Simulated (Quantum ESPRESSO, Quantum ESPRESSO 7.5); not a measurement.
## 1T-TaS2, 1 layer: parallel layout and speed

Aim: which layout of ranks, pools and threads brings 1T-TaS2, 1 layer to self-consistency fastest, and whether the result stays the same.

Method: plane-wave DFT, PBE, GBRV ultrasoft pseudopotentials, in Quantum ESPRESSO 7.5.

## 1. The structure

The cell holds 3 atoms: 2 S and 1 Ta. Cell: a = 3.340 Å, b = 3.340 Å, c = 20.488 Å, α = 90.0°, β = 90.0°, γ = 120.0°. It derives from TaS2. Vacuum lies along c.

## 2. SCF with pw.x: 4 ranks, 4 pools, 1 thread a rank

The first run is the reference of the series.

c0.in

```
&control
  prefix = 'c0'
  outdir = './out'
  pseudo_dir = './pseudo'
  calculation = 'scf'
  tprnfor = .true.
/
&system
  ibrav = 0
  nat = 3
  ntyp = 2
  ecutwfc = 40
  ecutrho = 200
  occupations = 'smearing'
  smearing = 'fd'
  degauss = 0.004
  assume_isolated = 'esm'
  esm_bc = 'bc1'
  nspin = 2
  starting_magnetization(2) = 0.17
/
&electrons
  conv_thr = 1e-07
  mixing_beta = 0.4
  electron_maxstep = 120
  mixing_mode = 'local-TF'
/
ATOMIC_SPECIES
  S   32.0600  s_pbe_v1.4.uspp.F.UPF
  Ta  180.9479  ta_pbe_v1.uspp.F.UPF
CELL_PARAMETERS angstrom
  3.34000000000000 0.00000000000000 0.00000000000000
  -1.67000000000000 2.89252484864002 0.00000000000000
  0.00000000000000 0.00000000000000 20.48796024442176
ATOMIC_POSITIONS crystal
  S   0.666666666667 0.333333333333 -0.085122193786
  Ta  0.000000000000 0.000000000000 0.000000000000
  S   0.333333333333 0.666666666667 0.085122193786
K_POINTS automatic
  12 12 1 0 0 0
```

The run is started by

```
$ OMP_NUM_THREADS=1 mpirun -n 4 pw.x -nk 4 -in c0.in > c0.out
```

What it wrote:

```text
Program PWSCF v.7.5 starts
[citation notice left out]

     Parallel version (MPI & OpenMP), running on       4 processor cores
     Number of MPI processes:                 4
     Threads/MPI process:                     1

     MPI processes distributed on     1 nodes
[...]
Current dimensions of program PWSCF are:
     Max number of different atomic species (ntypx) = 10
     Max number of k-points (npk) =  40000
     Max angular momentum in pseudopotentials (lmaxx) =  4
     Message from routine setup:
     using ibrav=0 with symmetry is DISCOURAGED, use correct ibrav instead

     K-points division:     npool     =       4
     Subspace diagonalization in iterative solution of the eigenvalue problem:
     a serial algorithm will be used

     G-vector sticks info
     --------------------
     sticks:   dense  smooth     PW     G-vecs:    dense   smooth      PW
     Sum         559     439    127                63901    45617    7593

     Using Slab Decomposition

     bravais-lattice index     =            0
     lattice parameter (alat)  =       6.3117  a.u.
     unit-cell volume          =    1335.7306 (a.u.)^3
     number of atoms/cell      =            3
     number of atomic types    =            2
     number of electrons       =        25.00
     number of Kohn-Sham states=           17
     kinetic-energy cutoff     =      40.0000  Ry
     charge density cutoff     =     200.0000  Ry
     scf convergence threshold =      1.0E-07
     mixing beta               =       0.4000
     number of iterations used =            8  local-TF  mixing
     Exchange-correlation= SLA  PW   PBE  PBE
                           (   1   4   3   4   0   0   0)

     Effective Screening Medium Method
     =================================
     Boundary Conditions: Vacuum-Slab-Vacuum
     total charge in unit cell        =   0.0000
     grid points for fit at edges     =        4

     celldm(1)=   6.311685  celldm(2)=   0.000000  celldm(3)=   0.000000
     celldm(4)=   0.000000  celldm(5)=   0.000000  celldm(6)=   0.000000

     crystal axes: (cart. coord. in units of alat)
               a(1) = (   1.000000   0.000000   0.000000 )
               a(2) = (  -0.500000   0.866025   0.000000 )
               a(3) = (   0.000000   0.000000   6.134120 )

     reciprocal axes: (cart. coord. in units 2 pi/alat)
               b(1) = (  1.000000  0.577350 -0.000000 )
               b(2) = (  0.000000  1.154701  0.000000 )
               b(3) = (  0.000000 -0.000000  0.163023 )

     PseudoPot. # 1 for S  read from file:
     ./pseudo/s_pbe_v1.4.uspp.F.UPF
     Pseudo is Ultrasoft + core correction, Zval =  6.0
     Generated by new atomic code, or converted to UPF format
     Using radial grid of  907 points,  6 beta functions with:
                l(1) =   0
                l(2) =   0
                l(3) =   1
                l(4) =   1
                l(5) =   2
                l(6) =   2
     Q(r) pseudized with  8 coefficients,  rinner =    1.300   1.300   1.300
                                                       1.300   1.300

     PseudoPot. # 2 for Ta read from file:
     ./pseudo/ta_pbe_v1.uspp.F.UPF
     Pseudo is Ultrasoft + core correction, Zval = 13.0
     Generated by new atomic code, or converted to UPF format
     Using radial grid of  921 points,  7 beta functions with:
                l(1) =   0
                l(2) =   0
                l(3) =   1
                l(4) =   1
                l(5) =   2
                l(6) =   2
                l(7) =   3
     Q(r) pseudized with  6 coefficients,  rinner =    1.300   1.300   1.300
                                                       1.300   1.300   1.300
                                                       1.300

     atomic species   valence    mass     pseudopotential
     S                 6.00    32.06000     S ( 1.00)
     Ta               13.00   180.94790     Ta( 1.00)

     Starting magnetic structure
     atomic species   magnetization
     S               0.000
     Ta              0.170

     12 Sym. Ops., with inversion, found

   Cartesian axes

     site n.     atom                  positions (alat units)
         1        S      tau(   1) = (   0.5000000   0.2886751  -0.5221497  )
         2        Ta     tau(   2) = (   0.0000000   0.0000000   0.0000000  )
         3        S      tau(   3) = (  -0.0000000   0.5773503   0.5221497  )

     number of k points=    19  Fermi-Dirac smearing, width (Ry)=  0.0040
                       cart. coord. in units 2pi/alat
        k(    1) = (   0.0000000   0.0000000   0.0000000), wk =   0.0069444
        k(    2) = (   0.0000000   0.0962250   0.0000000), wk =   0.0416667
        k(    3) = (   0.0000000   0.1924501   0.0000000), wk =   0.0416667
        k(    4) = (   0.0000000   0.2886751   0.0000000), wk =   0.0416667
        k(    5) = (   0.0000000   0.3849002   0.0000000), wk =   0.0416667
        k(    6) = (   0.0000000   0.4811252   0.0000000), wk =   0.0416667
        k(    7) = (   0.0000000  -0.5773503   0.0000000), wk =   0.0208333
        k(    8) = (   0.0833333   0.1443376   0.0000000), wk =   0.0416667
        k(    9) = (   0.0833333   0.2405626   0.0000000), wk =   0.0833333
        k(   10) = (   0.0833333   0.3367877   0.0000000), wk =   0.0833333
[...]
k(   19) = (   0.3333333   0.5773503   0.0000000), wk =   0.0138889

     Dense  grid:    63901 G-vectors     FFT dimensions: (  30,  30, 180)

     Smooth grid:    45617 G-vectors     FFT dimensions: (  25,  25, 160)

     Estimated max dynamical RAM per process >     179.02 MB

     Estimated total dynamical RAM >     622.46 MB
     Generating pointlists ...
     new r_m :   0.3211 (alat units)  2.0267 (a.u.) for type    1
     new r_m :   0.3211 (alat units)  2.0267 (a.u.) for type    2

     Initial potential from superposition of free atoms

     starting charge      24.9988, renormalised to      25.0000

     negative rho (up, down):  5.342E-02 3.785E-02
     Starting wfcs are   21 randomized atomic wfcs

     total cpu time spent up to now is        1.2 secs

     per-process dynamical memory:    72.3 Mb

     Self-consistent Calculation

     iteration #  1     ecut=    40.00 Ry     beta= 0.40
     Davidson diagonalization with overlap
     ethr =  1.00E-02,  avg # of iterations =  1.9

     negative rho (up, down):  5.082E-02 4.065E-02

     total cpu time spent up to now is        2.8 secs

     total energy              =    -190.12849299 Ry
     estimated scf accuracy    <       0.33183140 Ry

[...]
estimated scf accuracy    <       0.00460272 Ry

     total magnetization       =     0.11 Bohr mag/cell
     absolute magnetization    =     0.17 Bohr mag/cell

     iteration #  6     ecut=    40.00 Ry     beta= 0.40
[...]
c_bands:  1 eigenvalues not converged
     c_bands:  1 eigenvalues not converged
[...]
negative rho (up, down):  4.723E-02 4.682E-02

[...]
total energy              =    -190.26509510 Ry
     estimated scf accuracy    <       0.00462287 Ry

     total magnetization       =     0.14 Bohr mag/cell
     absolute magnetization    =     0.21 Bohr mag/cell

     iteration #  7     ecut=    40.00 Ry     beta= 0.40
[...]
c_bands:  1 eigenvalues not converged
[...]
negative rho (up, down):  4.741E-02 4.743E-02

[...]
total energy              =    -190.26537132 Ry
     estimated scf accuracy    <       0.00253732 Ry

     total magnetization       =     0.13 Bohr mag/cell
     absolute magnetization    =     0.19 Bohr mag/cell

     iteration #  8     ecut=    40.00 Ry     beta= 0.40
[...]
negative rho (up, down):  4.750E-02 4.753E-02

[...]
total energy              =    -190.26517596 Ry
     estimated scf accuracy    <       0.00233581 Ry

     total magnetization       =     0.08 Bohr mag/cell
     absolute magnetization    =     0.12 Bohr mag/cell

     iteration #  9     ecut=    40.00 Ry     beta= 0.40
[...]
negative rho (up, down):  4.726E-02 4.697E-02

[...]
total energy              =    -190.26526802 Ry
     estimated scf accuracy    <       0.00069145 Ry

     total magnetization       =     0.05 Bohr mag/cell
     absolute magnetization    =     0.08 Bohr mag/cell

     iteration # 10     ecut=    40.00 Ry     beta= 0.40
[...]
c_bands:  1 eigenvalues not converged
[...]
negative rho (up, down):  4.727E-02 4.721E-02

[...]
total energy              =    -190.26573382 Ry
     estimated scf accuracy    <       0.00060073 Ry

     total magnetization       =     0.02 Bohr mag/cell
     absolute magnetization    =     0.04 Bohr mag/cell

     iteration # 11     ecut=    40.00 Ry     beta= 0.40
[...]
negative rho (up, down):  4.774E-02 4.787E-02

[...]
total energy              =    -190.26544516 Ry
     estimated scf accuracy    <       0.00036389 Ry

     total magnetization       =     0.03 Bohr mag/cell
     absolute magnetization    =     0.05 Bohr mag/cell

     iteration # 12     ecut=    40.00 Ry     beta= 0.40
[...]
negative rho (up, down):  4.773E-02 4.779E-02

[...]
total energy              =    -190.26540518 Ry
     estimated scf accuracy    <       0.00002504 Ry

     total magnetization       =     0.02 Bohr mag/cell
     absolute magnetization    =     0.03 Bohr mag/cell

     iteration # 13     ecut=    40.00 Ry     beta= 0.40
[...]
negative rho (up, down):  4.771E-02 4.776E-02

[...]
total energy              =    -190.26534488 Ry
     estimated scf accuracy    <       0.00006758 Ry

     total magnetization       =     0.00 Bohr mag/cell
     absolute magnetization    =     0.01 Bohr mag/cell

     iteration # 14     ecut=    40.00 Ry     beta= 0.40
[...]
negative rho (up, down):  4.776E-02 4.777E-02

[...]
total energy              =    -190.26529077 Ry
     estimated scf accuracy    <       0.00003274 Ry

     total magnetization       =     0.01 Bohr mag/cell
     absolute magnetization    =     0.01 Bohr mag/cell

     iteration # 15     ecut=    40.00 Ry     beta= 0.40
[...]
negative rho (up, down):  4.776E-02 4.776E-02

[...]
total energy              =    -190.26527126 Ry
     estimated scf accuracy    <       0.00000144 Ry

     total magnetization       =    -0.00 Bohr mag/cell
     absolute magnetization    =     0.00 Bohr mag/cell

     iteration # 16     ecut=    40.00 Ry     beta= 0.40
[...]
negative rho (up, down):  4.775E-02 4.775E-02

[...]
total energy              =    -190.26526810 Ry
     estimated scf accuracy    <       0.00000060 Ry

     total magnetization       =     0.00 Bohr mag/cell
     absolute magnetization    =     0.00 Bohr mag/cell

     iteration # 17     ecut=    40.00 Ry     beta= 0.40
[...]
negative rho (up, down):  4.775E-02 4.775E-02

     Magnetic moment per site  (integrated on atomic sphere of radius R)
     atom   1 (R=0.321)  charge=  4.5569  magn= -0.0001
     atom   2 (R=0.321)  charge=  9.7939  magn=  0.0013
     atom   3 (R=0.321)  charge=  4.5569  magn= -0.0001

[...]
End of self-consistent calculation

 ------ SPIN UP ------------

          k = 0.0000 0.0000 0.0000 (  5705 PWs)   bands (ev):

   -74.2407 -40.5564 -40.5540 -40.5540 -19.2374 -18.2857 -11.2140  -7.9461
    -7.7951  -7.7951  -5.4293  -5.4072  -5.4072  -4.6896  -4.6896  -1.8522
    -1.8522

          k = 0.0000 0.0962 0.0000 (  5725 PWs)   bands (ev):

   -74.2399 -40.5720 -40.5582 -40.5533 -19.1445 -18.2499 -11.0831  -8.4437
    -7.7530  -7.4466  -6.2145  -5.7620  -5.3071  -4.5167  -4.3551  -2.0714
    -1.8407

          k = 0.0000 0.1925 0.0000 (  5745 PWs)   bands (ev):

   -74.2376 -40.6206 -40.5698 -40.5449 -18.8805 -18.1481 -10.7185  -9.0064
    -7.6819  -7.5556  -7.2168  -6.2289  -5.4175  -4.3522  -3.9079  -2.2687
    -1.7669

          k = 0.0000 0.2887 0.0000 (  5713 PWs)   bands (ev):

   -74.2346 -40.6857 -40.5855 -40.5331 -18.4938 -17.9934 -10.2625  -9.4227
    -8.7449  -7.7203  -7.4459  -6.4924  -5.7922  -4.0061  -3.5029  -2.0141
    -1.6197

          k = 0.0000 0.3849 0.0000 (  5711 PWs)   bands (ev):

   -74.2315 -40.7503 -40.6010 -40.5216 -18.0984 -17.7815 -10.3527  -9.6892
    -9.2173  -7.8931  -7.8292  -6.5533  -6.1721  -3.4009  -3.0517  -1.4743
    -1.4311

          k = 0.0000 0.4811 0.0000 (  5709 PWs)   bands (ev):

   -74.2292 -40.7971 -40.6125 -40.5130 -17.8758 -17.4972 -10.9906  -9.7954
    -9.1431  -8.0573  -7.9718  -6.5555  -6.4074  -2.6204  -2.5972  -1.3856
    -0.9892

[...]
the Fermi energy is    -5.3308 ev

!    total energy              =    -190.26524981 Ry
     estimated scf accuracy    <       0.00000004 Ry
     smearing contrib. (-TS)   =      -0.00148721 Ry
     internal energy E=F+TS    =    -190.26376261 Ry

     The total energy is F=E-TS. E is the sum of the following terms:
     one-electron contribution =     622.24055431 Ry
     hartree contribution      =    -315.86224201 Ry
     xc contribution           =     -58.89359491 Ry
     ewald contribution        =    -437.74848000 Ry

     total magnetization       =     0.00 Bohr mag/cell
     absolute magnetization    =     0.00 Bohr mag/cell

     convergence has been achieved in  17 iterations

     negative rho (up, down):  4.775E-02 4.775E-02

     Forces acting on atoms (cartesian axes, Ry/au):

     atom    1 type  1   force =     0.00000000   -0.00000000    0.09686798
     atom    2 type  2   force =     0.00000000    0.00000000    0.00000000
     atom    3 type  1   force =     0.00000000    0.00000000   -0.09686798

     Total force =     0.136992     Total SCF correction =     0.000058

[...]
=------------------------------------------------------------------------------=
   JOB DONE.
=------------------------------------------------------------------------------=
[...]
```

The job ended after 37 s (4 MPI ranks of Arm Neoverse V2, shared host; peak memory 0.79 GiB; 2.5 min of CPU time).

This step gave:

```
free energy                                                    : -2588.6906 eV
energy at zero smearing                                        : -2588.6805 eV
Fermi energy                                                   : -5.331 eV
site moments                                                   : -1.00e-4, 0.0013, -1.00e-4 μB
vacuum line at the lower end of the cell, over the Fermi level : 5.331 eV
vacuum line at the upper end of the cell, over the Fermi level : 5.331 eV
```

Electrostatic potential energy of an electron; zero at the Fermi level. Potential energy, planar mean against z:

```
z (Å)  potential energy, planar mean (eV)
-10.0                                5.33
 -9.5                                5.33
 -9.0                                5.33
 -8.5                                5.33
 -8.0                                5.33
 -7.5                                5.33
 -7.0                                5.33
 -6.5                                5.33
 -6.0                                5.33
 -5.5                                5.33
 -5.0                                5.33
 -4.5                                5.32
 -4.0                                5.30
 -3.5                                5.16
 -3.0                                4.49
 -2.5                                1.31
 -2.0                               -8.79
 -1.5                               -9.89
 -1.0                               -3.70
 -0.5                               -6.31
  0.0                               -7.23
  0.5                               -6.31
  1.0                               -3.70
  1.5                               -9.89
  2.0                               -8.79
  2.5                                1.31
  3.0                                4.49
  3.5                                5.16
  4.0                                5.30
  4.5                                5.32
  5.0                                5.33
  5.5                                5.33
  6.0                                5.33
  6.5                                5.33
  7.0                                5.33
  7.5                                5.33
  8.0                                5.33
  8.5                                5.33
  9.0                                5.33
  9.5                                5.33
 10.0                                5.33
```

The program's own clock; routines nest. Time by routine:

```csv
routine,wall time (s),calls
PWSCF,36.44,1
electrons,34.78,1
c_bands,20.5,17
cegterg,17.35,170
h_psi,12.44,1097
fftw,9.81,21490
vloc_psi,9.65,1097
sum_band,6.38,17
mix_rho,3.35,17
newd,2.83,18
v_of_rho,1.83,18
calbec,1.82,1307
ffts,1.67,2036
add_vuspsi,1.37,1097
```

The vacuum levels are read from the outermost 0.7 Å of the cell on either side.

The run needed 17 iterations to bring the estimated error under 1e-07 Ry; the largest force on any atom, held or free, is 2.49 eV/Å, so this geometry is far from relaxed and its levels are not those of the real material. The starting moments died out.

Inside the slab this potential holds the local part of the pseudopotentials, which can be repulsive at the nuclei; only its value in the vacuum has a meaning of its own.

(Continued in part 2 of 4.)

[Logs are printed without paths, hosts, clocks, repeated set-up lines and the standing remarks that a program may print on its own settings, such as how far it seeks lower states.]

[Hosts, paths, dates, database ids (printed as entryN), source tags and the programs' standing remarks are cut or masked in the printed files.]

[Maps of the electrostatic potential energy from the unnamed code leave out the sawtooth potential of an applied field or a dipole correction, so their vacuum need not be flat; planar profiles and work functions include it.]
